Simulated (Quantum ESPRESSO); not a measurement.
# Al2Cu: valence-band photoemission, part 5 of 14

What would valence photoemission of Al2Cu look like, and what sets its shape?

Quantum ESPRESSO 7.5; DFT, PBEsol, plane waves, ultrasoft GBRV pseudopotentials, scalar-relativistic (the session's first sound run).

So far. Step 4 (Projected DOS and spectra): At the Fermi level the DOS is 2.06 states/eV a cell, and on the broadened curves Al 3p holds 44 % of the total there. Step 5 (The base run: bands): Of the bands kept, 5 cross the Fermi level on this path.

## Step 6: With LDA: self-consistent run

This step: DFT, LDA, plane waves, ultrasoft GBRV pseudopotentials, scalar-relativistic (Quantum ESPRESSO 7.5).

The run is repeated with LDA on the same cell, to see how much the levels hang on the functional.

Input file scf.in:

```
&control
  calculation = 'scf'
  prefix = 'pes'
  outdir = './tmp'
  pseudo_dir = './pp'
  tprnfor = .true.
  tstress = .true.
/
&system
  ibrav = 0
  nat = 6
  ntyp = 2
  ecutwfc = 40.0
  ecutrho = 200.0
  occupations = 'smearing'
  nbnd = 41
  smearing = 'fd'
  degauss = 0.00367
/
&electrons
  conv_thr = 3.6e-08
  mixing_beta = 0.5
  electron_maxstep = 120
/
ATOMIC_SPECIES
Cu 63.5460 cu_lda_v1.2.uspp.F.UPF
Al 26.9815 al_lda_v1.uspp.F.UPF
CELL_PARAMETERS angstrom
 -3.033500000 3.033500000 2.438500000
 3.033500000 -3.033500000 2.438500000
 3.033500000 3.033500000 -2.438500000
ATOMIC_POSITIONS crystal
Cu 0.250000000 0.250000000 0.000000000
Cu 0.750000000 0.750000000 0.000000000
Al 0.341900000 0.158100000 0.500000000
Al 0.841900000 0.341900000 0.183800000
Al 0.658100000 0.841900000 0.500000000
Al 0.158100000 0.658100000 0.816200000
K_POINTS automatic
10 10 10 0 0 0
```

Started as:

```sh
$ OMP_NUM_THREADS=1 mpirun -n 4 pw.x -nk 4 -in scf.in > scf.out
```

The log of the run:

```text
[banner, memory and clock lines left out]
Program PWSCF v.7.5 starts

          URL

     Message from routine setup:
     using ibrav=0 with symmetry is DISCOURAGED, use correct ibrav instead

     G-vector sticks info

     bravais-lattice index     =            0
     lattice parameter (alat)  =       9.3251  a.u.
     unit-cell volume          =     605.7136 (a.u.)^3
     number of atoms/cell      =            6
     number of atomic types    =            2
     number of electrons       =        50.00
     number of Kohn-Sham states=           41
     kinetic-energy cutoff     =      40.0000  Ry
     charge density cutoff     =     200.0000  Ry
     scf convergence threshold =      3.6E-08
     mixing beta               =       0.5000
     number of iterations used =            8  plain     mixing
     Exchange-correlation= SLA  PZ   NOGX NOGC
                           (   1   1   0   0   0   0   0)

     celldm(1)=   9.325090  celldm(2)=   0.000000  celldm(3)=   0.000000
     celldm(4)=   0.000000  celldm(5)=   0.000000  celldm(6)=   0.000000

     crystal axes: (cart. coord. in units of alat)
               a(1) = (  -0.614738   0.614738   0.494161 )
               a(2) = (   0.614738  -0.614738   0.494161 )
               a(3) = (   0.614738   0.614738  -0.494161 )

     reciprocal axes: (cart. coord. in units 2 pi/alat)
               b(1) = (  0.000000  0.813355  1.011816 )
               b(2) = (  0.813355  0.000000  1.011816 )
               b(3) = (  0.813355  0.813355  0.000000 )

     PseudoPot. # 1 for Cu read from file:
     ./pp/cu_lda_v1.2.uspp.F.UPF
     Pseudo is Ultrasoft + core correction, Zval = 19.0
     Generated by new atomic code, or converted to UPF format
     Using radial grid of  867 points,  6 beta functions with:
                l(1) =   0
                l(2) =   0
                l(3) =   1
                l(4) =   1
                l(5) =   2
                l(6) =   2
     Q(r) pseudized with  8 coefficients,  rinner =    1.150   1.150   1.150
                                                       1.150   1.150

     PseudoPot. # 2 for Al read from file:
     ./pp/al_lda_v1.uspp.F.UPF
     Pseudo is Ultrasoft + core correction, Zval =  3.0
     Generated by new atomic code, or converted to UPF format
     Using radial grid of  893 points,  3 beta functions with:
                l(1) =   0
                l(2) =   1
                l(3) =   2
     Q(r) pseudized with  8 coefficients,  rinner =    0.900   0.900   0.900
                                                       0.900   0.900

     atomic species   valence    mass     pseudopotential
     Cu               19.00    63.54600     Cu( 1.00)
     Al                3.00    26.98150     Al( 1.00)

     16 Sym. Ops., with inversion, found ( 8 have fractional translation)

   Cartesian axes

     site n.     atom                  positions (alat units)
         1        Cu     tau(   1) = (   0.0000000   0.0000000   0.2470806  )
         2        Cu     tau(   2) = (  -0.0000000  -0.0000000   0.7412417  )
         3        Al     tau(   3) = (   0.1943800   0.4203576  -0.0000000  )
         4        Al     tau(   4) = (  -0.1943800   0.4203576   0.4941611  )
         5        Al     tau(   5) = (   0.4203576   0.1943800   0.4941611  )
         6        Al     tau(   6) = (   0.8091177   0.1943800  -0.0000000  )

     number of k points=   102  Fermi-Dirac smearing, width (Ry)=  0.0037

     Number of k-points >= 100: set verbosity='high' to print them.

     Dense  grid:    28845 G-vectors     FFT dimensions: (  48,  48,  45)

     Smooth grid:    20695 G-vectors     FFT dimensions: (  40,  40,  40)

     Initial potential from superposition of free atoms

     starting charge      47.9912, renormalised to      50.0000
     Starting wfcs are   42 randomized atomic wfcs

     per-process dynamical memory:    73.9 Mb

     Self-consistent Calculation

     iteration #  1     ecut=    40.00 Ry     beta= 0.50
     Davidson diagonalization with overlap
     ethr =  1.00E-02,  avg # of iterations =  6.1

     total energy              =    -825.47565095 Ry
     estimated scf accuracy    <      13.48677977 Ry

     iteration #  2     ecut=    40.00 Ry     beta= 0.50
     Davidson diagonalization with overlap
     ethr =  1.00E-02,  avg # of iterations =  3.0

     total energy              =    -832.55645156 Ry
     estimated scf accuracy    <      25.64060325 Ry

     iteration #  3     ecut=    40.00 Ry     beta= 0.50
     Davidson diagonalization with overlap
     ethr =  1.00E-02,  avg # of iterations =  2.0

     total energy              =    -833.51073387 Ry
     estimated scf accuracy    <       3.78220756 Ry

     iteration #  4     ecut=    40.00 Ry     beta= 0.50
     Davidson diagonalization with overlap
     ethr =  7.56E-03,  avg # of iterations =  1.6

     total energy              =    -833.86044604 Ry
     estimated scf accuracy    <       0.43100770 Ry

     iteration #  5     ecut=    40.00 Ry     beta= 0.50
     Davidson diagonalization with overlap
     ethr =  8.62E-04,  avg # of iterations =  1.9

     total energy              =    -833.71071792 Ry
     estimated scf accuracy    <       0.70080600 Ry

     iteration #  6     ecut=    40.00 Ry     beta= 0.50
     Davidson diagonalization with overlap
     ethr =  8.62E-04,  avg # of iterations =  1.3

     total energy              =    -833.72279938 Ry
     estimated scf accuracy    <       0.08674597 Ry

     iteration #  7     ecut=    40.00 Ry     beta= 0.50
     Davidson diagonalization with overlap
     ethr =  1.73E-04,  avg # of iterations =  3.9

     total energy              =    -833.75093440 Ry
     estimated scf accuracy    <       0.07206818 Ry

     iteration #  8     ecut=    40.00 Ry     beta= 0.50
     Davidson diagonalization with overlap
     ethr =  1.44E-04,  avg # of iterations =  1.0

     total energy              =    -833.73835694 Ry
     estimated scf accuracy    <       0.02636434 Ry

     iteration #  9     ecut=    40.00 Ry     beta= 0.50
     Davidson diagonalization with overlap
     ethr =  5.27E-05,  avg # of iterations =  2.4

     total energy              =    -833.74582313 Ry
     estimated scf accuracy    <       0.03569936 Ry

     iteration # 10     ecut=    40.00 Ry     beta= 0.50
     Davidson diagonalization with overlap
     ethr =  5.27E-05,  avg # of iterations =  1.0

     total energy              =    -833.74816131 Ry
     estimated scf accuracy    <       0.00203529 Ry

     iteration # 11     ecut=    40.00 Ry     beta= 0.50
     Davidson diagonalization with overlap
     ethr =  4.07E-06,  avg # of iterations =  4.4

     total energy              =    -833.74825489 Ry
     estimated scf accuracy    <       0.00029374 Ry

     iteration # 12     ecut=    40.00 Ry     beta= 0.50
     Davidson diagonalization with overlap
     ethr =  5.87E-07,  avg # of iterations =  2.1

     total energy              =    -833.74827635 Ry
     estimated scf accuracy    <       0.00001827 Ry

     iteration # 13     ecut=    40.00 Ry     beta= 0.50
     Davidson diagonalization with overlap
     ethr =  3.65E-08,  avg # of iterations =  2.6

     total energy              =    -833.74828005 Ry
     estimated scf accuracy    <       0.00000005 Ry

     iteration # 14     ecut=    40.00 Ry     beta= 0.50
     Davidson diagonalization with overlap
     ethr =  1.09E-10,  avg # of iterations =  4.1

     total energy              =    -833.74828020 Ry
     estimated scf accuracy    <       0.00000013 Ry

     iteration # 15     ecut=    40.00 Ry     beta= 0.50
     Davidson diagonalization with overlap
     ethr =  1.09E-10,  avg # of iterations =  2.0

     End of self-consistent calculation

     Number of k-points >= 100: set verbosity='high' to print the bands.

     the Fermi energy is     9.8056 ev

!    total energy              =    -833.74828022 Ry
     estimated scf accuracy    <          4.3E-09 Ry
     smearing contrib. (-TS)   =      -0.00117608 Ry
     internal energy E=F+TS    =    -833.74710413 Ry

     The total energy is F=E-TS. E is the sum of the following terms:
     one-electron contribution =    -849.51776587 Ry
     hartree contribution      =     444.33212177 Ry
     xc contribution           =     -93.33729852 Ry
     ewald contribution        =    -335.22416152 Ry

     convergence has been achieved in  15 iterations

     Forces acting on atoms (cartesian axes, Ry/au):

     atom    1 type  1   force =     0.00000000    0.00000000    0.00000000
     atom    2 type  1   force =     0.00000000    0.00000000    0.00000000
     atom    3 type  2   force =     0.00323697   -0.00323697   -0.00000000
     atom    4 type  2   force =    -0.00323697   -0.00323697   -0.00000000
     atom    5 type  2   force =    -0.00323697    0.00323697   -0.00000000
     atom    6 type  2   force =     0.00323697    0.00323697    0.00000000

     Total force =     0.009156     Total SCF correction =     0.000019

     Computing stress (Cartesian axis) and pressure

          total   stress  (Ry/bohr**3)                   (kbar)     P=      -63.28
  -0.00043003   0.00000000  -0.00000000          -63.26        0.00       -0.00
   0.00000000  -0.00043003   0.00000000            0.00      -63.26        0.00
   0.00000000   0.00000000  -0.00043050            0.00        0.00      -63.33

     XML data file, charge density, pseudopotentials, collected wavefunctions

                                        0.00s GPU  (    1442 calls)
```

Elapsed: 89 s, on 4 MPI ranks of Intel Xeon Platinum 8488C (Sapphire Rapids), shared host; 5.9 min of CPU time.

Numbers from this step:

| Quantity | Value |
| --- | --- |
| free energy | -11343.7232 eV |
| Fermi energy | 9.806 eV |
| pressure | -6.328 GPa |

The run ends at a pressure of -6.33 GPa, with forces up to 0.12 eV/Å.

[end of part 5 of 14]

[Logs are printed without paths, hosts, clocks, repeated set-up lines and the standing remarks that a program may print on its own settings, such as how far it seeks lower states.]

[Hosts, paths, dates, database ids (printed as entryN), source tags and the programs' standing remarks are cut or masked in the printed files.]

[Maps of the electrostatic potential energy from the unnamed code leave out the sawtooth potential of an applied field or a dipole correction, so their vacuum need not be flat; work functions include it.]

[Peak lists hold at most the 14 tallest peaks of each spectrum; further lines can be left out.]
